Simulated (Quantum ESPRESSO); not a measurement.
# CdGe (Pm-3m): zone-centre phonons

Which modes does CdGe (Pm-3m) have at the zone centre?

Calculated with Quantum ESPRESSO 7.5; DFT LDA, scalar-relativistic, plane waves, GBRV ultrasoft pseudopotentials.

The structure was built from a prototype and need not be the compound's stable phase.

### 1. Starting point

Symmetry: Pm-3m, No. 221, cubic system. The conventional cell has a = 3.390 Å, b = 3.390 Å, c = 3.390 Å, α = 90.00°, β = 90.00°, γ = 90.00°. Nearest to Cd lie 8 Ge at 2.94 Å. Ge has 8 Cd at 2.94 Å nearest. Farther neighbours are not listed.

### 2. A probe with smearing

A cheap run with smearing and empty bands tells whether the crystal has a gap, which decides between fixed occupations and smearing later on.

The input, probe.in:

```
 &control
    calculation='scf',
    prefix='x',
    outdir='./tmp',
    pseudo_dir='./pseudo',
    tprnfor=.true.,
    tstress=.true.,
    verbosity='high',
 /
 &system
    ibrav=1,
    celldm(1)=6.40572103,
    nat=2,
    ntyp=2,
    ecutwfc=45.0,
    ecutrho=270.0,
    occupations='smearing',
    smearing='gaussian',
    degauss=0.01,
 /
 &electrons
    conv_thr=1.0d-07,
    mixing_beta=0.7,
    electron_maxstep=100,
 /
ATOMIC_SPECIES
 Cd    112.4140  Cd.upf
 Ge     72.6300  Ge.upf
ATOMIC_POSITIONS crystal
 Cd     0.000000000   0.000000000   0.000000000
 Ge     0.500000000   0.500000000   0.500000000
K_POINTS automatic
 6 6 6 0 0 0
```

Command:

```
$ OMP_NUM_THREADS=1 mpirun -n 4 pw.x -nk 4 -in probe.in > probe.out
```

The log of the run:

```text
[banners, grids, parts of the stress and lines that vanish by symmetry left out]
Program PWSCF v.7.5
     bravais-lattice index     =            1
     lattice parameter (alat)  =       6.4057  a.u.
[...]
kinetic-energy cutoff     =      45.0000  Ry
     charge density cutoff     =     270.0000  Ry
     scf convergence threshold =      1.0E-07
[...]
Exchange-correlation=  SLA  PZ   NOGX NOGC
                           (   1   1   0   0   0   0   0)
[...]
48 Sym. Ops., with inversion, found
[...]
(     0          1          0      )
                  (     0          0          1      )
[...]
(  0.0000000  1.0000000  0.0000000 )
                  (  0.0000000  0.0000000  1.0000000 )
[...]
(     0         -1          0      )
                  (     0          0          1      )
[...]
(  0.0000000 -1.0000000  0.0000000 )
[...]
(     0          0          1      )
                  (     1          0          0      )
[...]
( -1.0000000  0.0000000  0.0000000 )
                  (  0.0000000  1.0000000  0.0000000 )
[...]
number of k points=    20  Gaussian smearing, width (Ry)=  0.0100
[...]
End of self-consistent calculation
[...]
the Fermi energy is    11.6018 ev
!    total energy              =    -327.56398814 Ry
[...]
convergence has been achieved in   6 iterations
[...]
atom    1 type  1   force =     0.00000000    0.00000000    0.00000000
     atom    2 type  2   force =     0.00000000    0.00000000    0.00000000
[...]
Total force =     0.000000     Total SCF correction =     0.000000
[...]
total   stress  (Ry/bohr**3)                   (kbar)     P=        7.06
[...]
XML data file, charge density, pseudopotentials, collected wavefunctions

   JOB DONE.
```

Elapsed: 2.9 s, on 4 MPI ranks of Arm Neoverse V1, shared host.

Numbers from this step:

| Quantity | Value |
| --- | --- |
| volume per atom | 19.48 Å³ |
| pressure | 0.706 GPa |
| gap on the k-mesh | 0 eV |

No gap opens on this mesh, so smearing is kept; the start stands at 0.71 GPa.

### 3. Relaxing the cell and atoms

The relaxation runs at a cutoff a fifth above that of the response, since stress converges more slowly with the basis than frequencies do. Forces and stress are brought to rest with tight thresholds.

The input, relax.in:

```
 &control
    calculation='vc-relax',
    prefix='x',
    outdir='./tmp',
    pseudo_dir='./pseudo',
    tprnfor=.true.,
    tstress=.true.,
    forc_conv_thr=2.0d-05,
    etot_conv_thr=1.0d-07,
    nstep=40,
 /
 &system
    ibrav=1,
    celldm(1)=6.40572103,
    nat=2,
    ntyp=2,
    ecutwfc=54,
    ecutrho=324.0,
    occupations='smearing',
    smearing='mv',
    degauss=0.02,
 /
 &electrons
    conv_thr=1.0d-11,
    mixing_beta=0.7,
    electron_maxstep=100,
 /
 &ions
 /
 &cell
    press_conv_thr=0.2,
 /
ATOMIC_SPECIES
 Cd    112.4140  Cd.upf
 Ge     72.6300  Ge.upf
ATOMIC_POSITIONS crystal
 Cd     0.000000000   0.000000000   0.000000000
 Ge     0.500000000   0.500000000   0.500000000
K_POINTS automatic
 10 10 10 0 0 0
```

Command:

```
$ OMP_NUM_THREADS=1 mpirun -n 4 pw.x -nk 4 -in relax.in > relax.out
```

The log of the run:

```text
[banners, grids, parts of the stress and lines that vanish by symmetry left out]
[banner, memory and clock lines left out]
Program PWSCF v.7.5

[...]
kinetic-energy cutoff     =      54.0000  Ry
     charge density cutoff     =     324.0000  Ry
     scf convergence threshold =      1.0E-11
[...]
energy convergence thresh.=      1.0E-07
     force convergence thresh. =      2.0E-05
     press convergence thresh. =      2.0E-01
     Exchange-correlation=  SLA  PZ   NOGX NOGC
                           (   1   1   0   0   0   0   0)
[...]
48 Sym. Ops., with inversion, found
[...]
number of k points=    56  Marzari-Vanderbilt smearing, width (Ry)=  0.0200
[...]
End of self-consistent calculation
[...]
the Fermi energy is    11.6038 ev
!    total energy              =    -327.56778971 Ry
[...]
convergence has been achieved in   9 iterations
[...]
atom    1 type  1   force =     0.00000000    0.00000000    0.00000000
     atom    2 type  2   force =     0.00000000    0.00000000    0.00000000
     Total force =     0.000000     Total SCF correction =     0.000000
[...]
total   stress  (Ry/bohr**3)                   (kbar)     P=        3.63
[...]
number of bfgs steps    =   0
[...]
CELL_PARAMETERS (alat=  6.40572103)
[...]
ATOMIC_POSITIONS (crystal)
Cd               0.0000000000        0.0000000000        0.0000000000
Ge               0.5000000000        0.5000000000        0.5000000000
[...]
New effective cutoffs (rho, wfc):  322.87   53.93
[...]
End of self-consistent calculation
[...]
the Fermi energy is    11.5737 ev
!    total energy              =    -327.56779942 Ry
[...]
convergence has been achieved in   5 iterations
[...]
atom    1 type  1   force =     0.00000000    0.00000000    0.00000000
     atom    2 type  2   force =     0.00000000    0.00000000    0.00000000
     Total force =     0.000000     Total SCF correction =     0.000000
[...]
total   stress  (Ry/bohr**3)                   (kbar)     P=        2.22
[...]
number of bfgs steps    =   1
[...]
CELL_PARAMETERS (alat=  6.40572103)
[...]
ATOMIC_POSITIONS (crystal)
Cd               0.0000000000        0.0000000000        0.0000000000
Ge               0.5000000000        0.5000000000        0.5000000000
[...]
New effective cutoffs (rho, wfc):  322.43   53.85
[...]
End of self-consistent calculation
[...]
the Fermi energy is    11.5406 ev
!    total energy              =    -327.56780470 Ry
[...]
convergence has been achieved in   7 iterations
[...]
atom    1 type  1   force =     0.00000000    0.00000000    0.00000000
     atom    2 type  2   force =     0.00000000    0.00000000    0.00000000
     Total force =     0.000000     Total SCF correction =     0.000000
[...]
total   stress  (Ry/bohr**3)                   (kbar)     P=        0.67
[...]
number of bfgs steps    =   2
[...]
CELL_PARAMETERS (alat=  6.40572103)
[...]
ATOMIC_POSITIONS (crystal)
[...]
New effective cutoffs (rho, wfc):  322.24   53.82
[...]
End of self-consistent calculation
[...]
the Fermi energy is    11.5262 ev
!    total energy              =    -327.56780827 Ry
[...]
convergence has been achieved in   7 iterations
[...]
atom    1 type  1   force =     0.00000000    0.00000000    0.00000000
     atom    2 type  2   force =     0.00000000    0.00000000    0.00000000
     Total force =     0.000000     Total SCF correction =     0.000000
[...]
total   stress  (Ry/bohr**3)                   (kbar)     P=        0.00
[...]
number of bfgs steps    =   3
[...]
small trust_radius: resetting bfgs history
[...]
CELL_PARAMETERS (alat=  6.40572103)
[...]
ATOMIC_POSITIONS (crystal)
[...]
New effective cutoffs (rho, wfc):  322.24   53.82
[...]
End of self-consistent calculation
[...]
the Fermi energy is    11.5262 ev
!    total energy              =    -327.56780827 Ry
[...]
convergence has been achieved in   3 iterations
[...]
atom    1 type  1   force =     0.00000000    0.00000000    0.00000000
     atom    2 type  2   force =     0.00000000    0.00000000    0.00000000
     Total force =     0.000000     Total SCF correction =     0.000000
[...]
total   stress  (Ry/bohr**3)                   (kbar)     P=        0.00
[...]
bfgs converged in   5 scf cycles and   4 bfgs steps
[...]
End of BFGS Geometry Optimization
     Final enthalpy           =    -327.5678082688 Ry
     File ./tmp/x.bfgs deleted, as requested
[...]
CELL_PARAMETERS (alat=  6.40572103)
[...]
ATOMIC_POSITIONS (crystal)
Cd               0.0000000000        0.0000000000        0.0000000000
Ge               0.5000000000        0.5000000000        0.5000000000
[...]
Final scf calculation at the relaxed structure.
[...]
kinetic-energy cutoff     =      54.0000  Ry
     charge density cutoff     =     324.0000  Ry
     scf convergence threshold =      1.0E-13
[...]
press convergence thresh. =      2.0E-01
     Exchange-correlation=  SLA  PZ   NOGX NOGC
                           (   1   1   0   0   0   0   0)
[...]
48 Sym. Ops., with inversion, found
[...]
number of k points=    56  Marzari-Vanderbilt smearing, width (Ry)=  0.0200
[...]
c_bands:  1 eigenvalues not converged
     c_bands:  1 eigenvalues not converged
[...]
End of self-consistent calculation
[...]
the Fermi energy is    11.5262 ev
!    total energy              =    -327.56787989 Ry
[...]
convergence has been achieved in  11 iterations
[...]
atom    1 type  1   force =     0.00000000    0.00000000    0.00000000
     atom    2 type  2   force =     0.00000000    0.00000000    0.00000000
     Total force =     0.000000     Total SCF correction =     0.000000
[...]
total   stress  (Ry/bohr**3)                   (kbar)     P=       -0.09
[...]
XML data file, charge density, pseudopotentials, collected wavefunctions
```

Elapsed: 33 s, on 4 MPI ranks; 2.2 min of CPU time.

The steps of the relaxation:

```
step  energy less that of the first step (eV)  largest force (eV/Å)  pressure (GPa)  volume (Å³)
   1                                   0.0000                0.0000            0.36        38.95
   2                                  -0.0001                0.0000            0.22        39.02
   3                                  -0.0002                0.0000            0.07        39.10
   4                                  -0.0003                0.0000            0.00        39.14
   5                                  -0.0003                0.0000            0.00        39.14
   6                                  -0.0012                0.0000           -0.01        39.14
```

```
conventional cell, symmetrised  before  after  change
                         a (Å)   3.390  3.395  +0.2 %
                         b (Å)   3.390  3.395  +0.2 %
                         c (Å)   3.390  3.395  +0.2 %
              volume (Å³/atom)   19.48  19.57  +0.5 %
```

The relaxed structure:

```xyz
2
Lattice="3.3952 0.0000 0.0000 0.0000 3.3952 0.0000 0.0000 0.0000 3.3952" Properties=species:S:1:pos:R:3 pbc="T T T"
Cd    0.0000    0.0000    0.0000
Ge    1.6976    1.6976    1.6976
```

The last row of the table of steps is pw.x's closing run on a basis chosen anew for the final cell, so its energy can jump.

Numbers from this step:

```
volume per atom : 19.57 Å³
pressure        : -0.009 GPa
```

The volume changes by +0.5 % from the cell with which this run began.

### 4. Self-consistent run for the response

Perturbation theory inherits every error of the wavefunctions, so the threshold is set near the limit of the arithmetic. Smearing stays on, as the first look found no gap above 0.3 eV.

The input, scf.in:

```
 &control
    calculation='scf',
    prefix='x',
    outdir='./tmp',
    pseudo_dir='./pseudo',
    tprnfor=.true.,
    tstress=.true.,
 /
 &system
    ibrav=1,
    celldm(1)=6.41592466,
    nat=2,
    ntyp=2,
    ecutwfc=45.0,
    ecutrho=270.0,
    occupations='smearing',
    smearing='mv',
    degauss=0.02,
 /
 &electrons
    conv_thr=1.0d-12,
    mixing_beta=0.7,
    electron_maxstep=100,
 /
ATOMIC_SPECIES
 Cd    112.4140  Cd.upf
 Ge     72.6300  Ge.upf
ATOMIC_POSITIONS crystal
 Cd     0.000000000   0.000000000   0.000000000
 Ge     0.500000000   0.500000000   0.500000000
K_POINTS automatic
 12 12 12 0 0 0
```

Command:

```
$ OMP_NUM_THREADS=1 mpirun -n 4 pw.x -nk 4 -in scf.in > scf.out
```

The log of the run:

```text
[banners, grids, parts of the stress and lines that vanish by symmetry left out]
[banner, memory and clock lines left out]
Program PWSCF v.7.5

[...]
kinetic-energy cutoff     =      45.0000  Ry
     charge density cutoff     =     270.0000  Ry
     scf convergence threshold =      1.0E-12
[...]
Exchange-correlation=  SLA  PZ   NOGX NOGC
                           (   1   1   0   0   0   0   0)
[...]
48 Sym. Ops., with inversion, found
[...]
number of k points=    84  Marzari-Vanderbilt smearing, width (Ry)=  0.0200
[...]
End of self-consistent calculation
[...]
the Fermi energy is    11.5857 ev
!    total energy              =    -327.56683021 Ry
[...]
convergence has been achieved in  10 iterations
[...]
atom    1 type  1   force =     0.00000000    0.00000000    0.00000000
     atom    2 type  2   force =     0.00000000    0.00000000    0.00000000
     Total force =     0.000000     Total SCF correction =     0.000000
[...]
total   stress  (Ry/bohr**3)                   (kbar)     P=        4.74
[...]
XML data file, charge density, pseudopotentials, collected wavefunctions
```

Elapsed: 10 s, on 4 MPI ranks; 42 s of CPU time.

Read from the output:

- pressure: 0.4740 GPa

The cell stands at 0.47 GPa, so the frequencies below are those of a cell under stress.

(Continued in part 2 of 2.)

[Host names and launcher messages were left out of these logs when they were recorded.]

[Logs are printed without paths, hosts, clocks, repeated set-up lines and the standing remarks that a program may print on its own settings, such as how far it seeks lower states.]

[Hosts, paths, dates, database ids (printed as entryN), source tags and the programs' standing remarks are cut or masked in the printed files.]
